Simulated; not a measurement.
# NaCl (001) on SrMoO3(001): work function and capacitance

How does NaCl (001) on SrMoO3(001) act as a gate dielectric or work-function layer?

Main program and level: unnamed code; plane-wave DFT, PBE-D3(BJ), built-in PAW, in the first sound run; inputs show where later runs differ.

This is a report of a sequence of runs, with most program output left out.

### Step 1. Starting point

The cell holds 15 atoms: 3 Sr, 9 O and 3 Mo. Cell: a = 3.988 Å, b = 3.988 Å, c = 27.889 Å, α = 90.0°, β = 90.0°, γ = 90.0°. Vacuum lies along c.

### Step 2. The bare metal

The metal alone, strained to the film's lattice, gives the work function from which the change is counted. The dipole correction removes the false field that a one-sided slab makes across the periodic vacuum, so each face gets a flat vacuum level of its own.

The input, input.yaml:

```yaml
crystal:
  lattice:
    - [3.98808225, 0.0, 0.0]
    - [0.0, 3.98808225, 0.0]
    - [0.0, 0.0, 27.8889831199]
  atoms:
    - { symbol: Sr, position: [0.0, 0.0, 0.322708073] }
    - { symbol: O, position: [0.5, 0.5, 0.322708073] }
    - { symbol: Mo, position: [0.5, 0.5, 0.3936248438] }
    - { symbol: O, position: [0.0, 0.5, 0.3936248438] }
    - { symbol: O, position: [0.5, 0.0, 0.3936248438] }
    - { symbol: Sr, position: [0.0, 0.0, 0.4645416146] }
    - { symbol: O, position: [0.5, 0.5, 0.4645416146] }
    - { symbol: Mo, position: [0.5, 0.5, 0.5354583854] }
    - { symbol: O, position: [0.0, 0.5, 0.5354583854] }
    - { symbol: O, position: [0.5, 0.0, 0.5354583854] }
    - { symbol: Sr, position: [0.0, 0.0, 0.6063751562] }
    - { symbol: O, position: [0.5, 0.5, 0.6063751562] }
    - { symbol: Mo, position: [0.5, 0.5, 0.677291927] }
    - { symbol: O, position: [0.0, 0.5, 0.677291927] }
    - { symbol: O, position: [0.5, 0.0, 0.677291927] }
kpoints:
  mp_grid: { grid: [8, 8, 1] }
hamiltonian:
  xc: pbe
  dispersion: d3bj
scf:
  occupations: { method: fermi_dirac, width: 0.1 }
  convergence: { dr2_threshold: 1.0e-09 }
efield:
  axis: 3
  dipole_correction: true
  ramp_position: 0.97
  ramp_width: 0.06
relax:
  f_tol: 0.005
  max_steps: 90
  constraints: [{ sites: [0, 1, 2, 3, 4, 5, 6] }]
output:
  write_potential: true
  write_density: true
  volumetric_format: npy
```

Run with:

```console
$ dft run input.yaml --threads 4 --pin off --max-ram 8192MiB --backend cpu --events-out ev --progress --plain --runs-dir out
```

The job ended after 3.3 min (4 threads of Intel Xeon at 2.50GHz (Skylake/Cascade Lake), shared host; peak memory 1.2 GiB; 9.2 min of CPU time).

This run has no spin polarisation, although Mo can carry a moment.

Step by step:

| step | energy less that of the first step (eV) | largest force component (eV/Å) |
| --- | --- | --- |
| 1 | 0.0000 | 1.7965 |
| 2 | -0.0672 | 0.4484 |
| 3 | -0.0939 | 0.0582 |
| 4 | -0.0942 | 0.0096 |
| 5 | -0.0942 | 0.0123 |
| 6 | -0.0942 | 0.0028 |

The run keeps the 8 symmetry operations that it works with, so distortions that break them were not tested.

The atoms that moved most (Å):

| atom | dx | dy | dz | length |
| --- | --- | --- | --- | --- |
| Sr11 | 0.000 | 0.000 | 0.114 | 0.114 |
| Mo13 | 0.000 | 0.000 | -0.082 | 0.082 |
| Mo8 | 0.000 | 0.000 | -0.030 | 0.030 |
| O12 | 0.000 | 0.000 | -0.028 | 0.028 |
| O14 | 0.000 | 0.000 | -0.025 | 0.025 |
| O15 | 0.000 | 0.000 | -0.025 | 0.025 |
| O10 | 0.000 | 0.000 | -0.024 | 0.024 |
| O9 | 0.000 | 0.000 | -0.024 | 0.024 |

Numbers from this step:

```yaml
energy_at_zero_smearing: -30622.0343 eV
work_function_upper_face: 2.963 eV
work_function_lower_face: 2.097 eV
dipole_along_the_normal: -0.07608 e·Å
step_between_the_vacuum_levels: 0.8658 eV
```

Running mean over 3.956 and then 2.82 Å of the planar mean; the ramp of the sawtooth is left out. Table of electron's electrostatic potential energy less the Fermi level by z:

z (Å), electron's electrostatic potential energy less the Fermi level (eV) and a bar from the least value:
```
      3.5       2.05 ############################
      4.0       2.01 ############################
      4.5       1.94 ############################
      5.0       1.80 ###########################
      5.5       1.48 ###########################
      6.0       0.77 #########################
      6.5      -0.23 #######################
      7.0      -1.34 ####################
      7.5      -2.63 #################
      8.0      -4.21 #############
      8.5      -5.78 ##########
      9.0      -7.03 #######
      9.5      -8.06 ####
     10.0      -8.97 ##
     10.5      -9.59 #
     11.0      -9.84 
     11.5      -9.91 
     12.0      -9.95 
     12.5      -9.95 
     13.0      -9.92 
     13.5      -9.85 
     14.0      -9.76 
     14.5      -9.70 #
     15.0      -9.67 #
     15.5      -9.68 #
     16.0      -9.70 #
     16.5      -9.72 #
     17.0      -9.64 #
     17.5      -9.28 ##
     18.0      -8.49 ###
     18.5      -7.38 ######
     19.0      -6.11 #########
     19.5      -4.57 ############
     20.0      -2.75 #################
     20.5      -1.04 #####################
     21.0       0.29 ########################
     21.5       1.39 ##########################
     22.0       2.27 ############################
     22.5       2.78 ##############################
     23.0       2.92 ##############################
     23.5       2.95 ##############################
     24.0       2.96 ##############################
     24.5       2.96 ##############################
```

The relaxation took 6 steps and lowered the energy by 0.094 eV; the largest force on the free atoms ends at 0.0028 eV/Å.

The work function of the upper face is 2.96 eV.

### Step 3. Film on the metal, relaxed, 17 atoms, units 1

System of this step: 1 unit of NaCl (001) on SrMoO3(001). The cell holds 17 atoms: 3 Sr, 9 O, 3 Mo, 1 Na and 1 Cl. Its edges and angles: a = 3.988 Å, b = 3.988 Å, c = 31.249 Å, α = 90.0°, β = 90.0°, γ = 90.0°. Regions: metal, 15 atoms (3 Sr, 9 O and 3 Mo); film, 2 atoms (1 Na and 1 Cl). Vacuum lies along c.

The structure is relaxed first, because levels and dipoles at a surface follow the positions of the outer atoms.

input.yaml, the sections that differ from step 2:

```yaml
crystal:
  lattice:
    - [3.98808225, 0.0, 0.0]
    - [0.0, 3.98808225, 0.0]
    - [0.0, 0.0, 31.2489831199]
  atoms:
    - { symbol: Sr, position: [0.0, 0.0, 0.2880093719] }
    - { symbol: O, position: [0.5, 0.5, 0.2880093719] }
    - { symbol: Mo, position: [0.5, 0.5, 0.3513009234] }
    - { symbol: O, position: [0.0, 0.5, 0.3513009234] }
    - { symbol: O, position: [0.5, 0.0, 0.3513009234] }
    - { symbol: Sr, position: [0.0, 0.0, 0.4145924748] }
    - { symbol: O, position: [0.5, 0.5, 0.4145924748] }
    - { symbol: Mo, position: [0.5, 0.5, 0.4778840263] }
    - { symbol: O, position: [0.0, 0.5, 0.4778840263] }
    - { symbol: O, position: [0.5, 0.0, 0.4778840263] }
    - { symbol: Sr, position: [0.0, 0.0, 0.5411755778] }
    - { symbol: O, position: [0.5, 0.5, 0.5411755778] }
    - { symbol: Mo, position: [0.5, 0.5, 0.6044671293] }
    - { symbol: O, position: [0.0, 0.5, 0.6044671293] }
    - { symbol: O, position: [0.5, 0.0, 0.6044671293] }
    - { symbol: Na, position: [0.5, 0.5, 0.7119906281] }
    - { symbol: Cl, position: [0.0, 0.0, 0.7119906281] }
# kpoints, hamiltonian, scf, efield, relax, output: as in step 2
```

Wall time 4.5 min (4 threads); peak memory 1.5 GiB; 14 min of CPU time.

Relaxation path:

| step | energy less that of the first step (eV) | largest force component (eV/Å) |
| --- | --- | --- |
| 1 | 0.0000 | 1.9577 |
| 2 | -0.1103 | 0.4132 |
| 3 | -0.1514 | 0.0942 |
| 4 | -0.1564 | 0.0362 |
| 5 | -0.1570 | 0.0062 |
| 6 | -0.1570 | 0.0020 |

Forces are held to the 8 operations that the run works with; a distortion that breaks them can't arise in this run.

The atoms that moved most (Å):

| atom | dx | dy | dz | length |
| --- | --- | --- | --- | --- |
| Na16 | 0.000 | 0.000 | 0.523 | 0.523 |
| Cl17 | 0.000 | 0.000 | 0.486 | 0.486 |
| Sr11 | 0.000 | 0.000 | 0.125 | 0.125 |
| Mo13 | 0.000 | 0.000 | -0.084 | 0.084 |
| Mo8 | 0.000 | 0.000 | -0.030 | 0.030 |
| O12 | 0.000 | 0.000 | -0.030 | 0.030 |
| O15 | 0.000 | 0.000 | -0.027 | 0.027 |
| O14 | 0.000 | 0.000 | -0.027 | 0.027 |

This step gave:

| Quantity | Value |
| --- | --- |
| energy at zero smearing | -33191.5569 eV |
| work function, upper face | 2.991 eV |
| work function, lower face | 2.096 eV |
| dipole along the normal | -0.07868 e·Å |
| step between the vacuum levels | 0.8954 eV |

Running mean over 3.956 and then 2.82 Å of the planar mean; the ramp of the sawtooth is left out. The electron's electrostatic potential energy less the Fermi level by z:

| z (Å) | electron's electrostatic potential energy less the Fermi level (eV) |
| --- | --- |
| 4 | 2.01 |
| 5 | 1.80 |
| 6 | 0.766 |
| 7 | -1.34 |
| 8 | -4.20 |
| 9 | -7.02 |
| 10 | -8.97 |
| 11 | -9.84 |
| 12 | -9.94 |
| 13 | -9.92 |
| 14 | -9.74 |
| 15 | -9.65 |
| 16 | -9.68 |
| 17 | -9.63 |
| 18 | -8.48 |
| 19 | -6.19 |
| 20 | -3.64 |
| 21 | -1.96 |
| 22 | -1.23 |
| 23 | -0.899 |
| 24 | -0.0177 |
| 25 | 1.35 |
| 26 | 2.58 |
| 27 | 2.97 |
| 28 | 2.98 |

The relaxation took 6 steps and lowered the energy by 0.16 eV; the largest force on the free atoms ends at 0.0020 eV/Å.

The work function is now 2.99 eV, +0.03 eV from the bare metal.

### Step 4. Single point, 17 atoms, units 1, field 0.1 V/Å

A sawtooth potential applies the field, turning back in the middle of the vacuum. With the dipole correction the typed value is the field outside the slab. The induced dipole is small, so the SCF threshold is tight.

The input, input.yaml:

```yaml
crystal:
  lattice:
    - [3.98808225, 0.0, 0.0]
    - [0.0, 3.98808225, 0.0]
    - [0.0, 0.0, 31.2489831199]
  atoms:
    - { symbol: Sr, position: [0.0, 0.0, 0.2880093719] }
    - { symbol: O, position: [0.5, 0.5, 0.2880093719] }
    - { symbol: Mo, position: [0.5, 0.5, 0.3513009234] }
    - { symbol: O, position: [0.0, 0.5, 0.3513009234] }
    - { symbol: O, position: [0.5, 0.0, 0.3513009234] }
    - { symbol: Sr, position: [0.0, 0.0, 0.4145924748] }
    - { symbol: O, position: [0.5, 0.5, 0.4145924748] }
    - { symbol: Mo, position: [0.5, 0.5, 0.4769194721] }
    - { symbol: O, position: [0.0, 0.5, 0.4770656344] }
    - { symbol: O, position: [0.5, 0.0, 0.4770656344] }
    - { symbol: Sr, position: [0.0, 0.0, 0.5451743345] }
    - { symbol: O, position: [0.5, 0.5, 0.5402118406] }
    - { symbol: Mo, position: [0.5, 0.5, 0.601789456] }
    - { symbol: O, position: [0.0, 0.5, 0.6036122546] }
    - { symbol: O, position: [0.5, 0.0, 0.6036122546] }
    - { symbol: Na, position: [0.5, 0.5, 0.7287338553] }
    - { symbol: Cl, position: [0.0, 0.0, 0.727534371] }
kpoints:
  mp_grid: { grid: [8, 8, 1] }
hamiltonian:
  xc: pbe
  dispersion: d3bj
scf:
  occupations: { method: fermi_dirac, width: 0.1 }
  convergence: { dr2_threshold: 1.0e-10 }
efield:
  axis: 3
  dipole_correction: true
  ramp_position: 0.97
  ramp_width: 0.06
  amplitude: 0.1
output:
  write_potential: true
  write_density: true
  volumetric_format: npy
```

It took 2.6 min on 4 threads; peak memory 1.6 GiB; 9.4 min of CPU time.

Numbers from this step:

- energy at zero smearing: -33191.5552 eV
- dipole along the normal: 0.07429 e·Å

The dipole is 0.0743 e·Å.

### Step 5. Single point, 17 atoms, units 1, field -0.1 V/Å

input.yaml: that of step 4 with these lines changed.

```diff
@@ -36,3 +36,3 @@
   ramp_width: 0.06
-  amplitude: 0.1
+  amplitude: -0.1
 output:
```

Wall time 1.8 min (4 threads); peak memory 1.6 GiB.

This step gave:

```
energy at zero smearing : -33191.5715 eV
dipole along the normal : -0.2300 e·Å
```

The dipole is -0.230 e·Å.

### Step 6. Field on, atoms free, 17 atoms, units 1, field 0.1 V/Å

Now the atoms may follow the field. A weak field makes forces of meV/Å to tens of meV/Å, so the force tolerance is set well below the usual one.

input.yaml: that of step 5 with these lines changed.

```diff
@@ -36,3 +36,7 @@
   ramp_width: 0.06
-  amplitude: -0.1
+  amplitude: 0.1
+relax:
+  f_tol: 0.001
+  max_steps: 60
+  constraints: [{ sites: [0, 1, 2, 3, 4, 5, 6] }]
 output:
```

It took 4.3 min on 4 threads; peak memory 1.5 GiB.

Step by step:

| step | energy less that of the first step (eV) | largest force component (eV/Å) |
| --- | --- | --- |
| 1 | 0.0000 | 0.0414 |
| 2 | -0.0006 | 0.0196 |
| 3 | -0.0008 | 0.0020 |
| 4 | -0.0008 | 0.0022 |
| 5 | -0.0008 | 0.0005 |

The run keeps the 8 symmetry operations that it works with, so distortions that break them were not tested.

The atoms that moved most (Å):

| atom | dx | dy | dz | length |
| --- | --- | --- | --- | --- |
| Cl17 | 0.000 | 0.000 | -0.019 | 0.019 |
| Na16 | 0.000 | 0.000 | 0.018 | 0.018 |

Final coordinates:

```xyz
17
Lattice="3.9881 0.0000 0.0000 0.0000 3.9881 0.0000 0.0000 0.0000 31.2490" Properties=species:S:1:pos:R:3
Sr    0.0000    0.0000    9.0000
O     1.9940    1.9940    9.0000
Mo    1.9940    1.9940   10.9778
O     0.0000    1.9940   10.9778
O     1.9940    0.0000   10.9778
Sr    0.0000    0.0000   12.9556
O     1.9940    1.9940   12.9556
Mo    1.9940    1.9940   14.9034
O     0.0000    1.9940   14.9078
O     1.9940    0.0000   14.9078
Sr    0.0000    0.0000   17.0359
O     1.9940    1.9940   16.8812
Mo    1.9940    1.9940   18.8050
O     0.0000    1.9940   18.8602
O     1.9940    0.0000   18.8602
Na    1.9940    1.9940   22.7903
Cl    0.0000    0.0000   22.7160
```

Numbers from this step:

```yaml
energy_at_zero_smearing: -33191.5572 eV
dipole_along_the_normal: 0.08974 e·Å
```

The relaxation took 5 steps and lowered the energy by 7.7e-4 eV; the largest force on the free atoms ends at 4.9e-4 eV/Å.

The dipole is 0.0897 e·Å.

### Step 7. Field on, atoms free, 17 atoms, units 1, field -0.1 V/Å

The opposite sign, again from the field-free geometry; the difference of the two cancels what relaxes without a field.

input.yaml: that of step 6 with these lines changed.

```diff
@@ -36,3 +36,3 @@
   ramp_width: 0.06
-  amplitude: 0.1
+  amplitude: -0.1
 relax:
```

The job ended after 3.9 min (4 threads; peak memory 1.5 GiB).

Relaxation path:

| step | energy less that of the first step (eV) | largest force component (eV/Å) |
| --- | --- | --- |
| 1 | 0.0000 | 0.0422 |
| 2 | -0.0006 | 0.0194 |
| 3 | -0.0008 | 0.0019 |
| 4 | -0.0008 | 0.0019 |
| 5 | -0.0008 | 0.0003 |

Forces are held to the 8 operations that the run works with; a distortion that breaks them can't arise in this run.

The atoms that moved most (Å):

| atom | dx | dy | dz | length |
| --- | --- | --- | --- | --- |
| Cl17 | 0.000 | 0.000 | 0.024 | 0.024 |
| Na16 | 0.000 | 0.000 | -0.014 | 0.014 |

This step gave:

```
energy at zero smearing : -33191.5735 eV
dipole along the normal : -0.2463 e·Å
```

The relaxation took 5 steps and lowered the energy by 8.2e-4 eV; the largest force on the free atoms ends at 2.6e-4 eV/Å.

The dipole is -0.246 e·Å.

[end of part 1 of 3]

[Logs are printed without paths, hosts, clocks, repeated set-up lines and the standing remarks that a program may print on its own settings, such as how far it seeks lower states.]

[Hosts, paths, dates, database ids (printed as entryN), source tags and the programs' standing remarks are cut or masked in the printed files.]

[Maps of the electrostatic potential energy from the program leave out the sawtooth potential of an applied field or a dipole correction, so their vacuum need not be flat; planar profiles and work functions include it.]
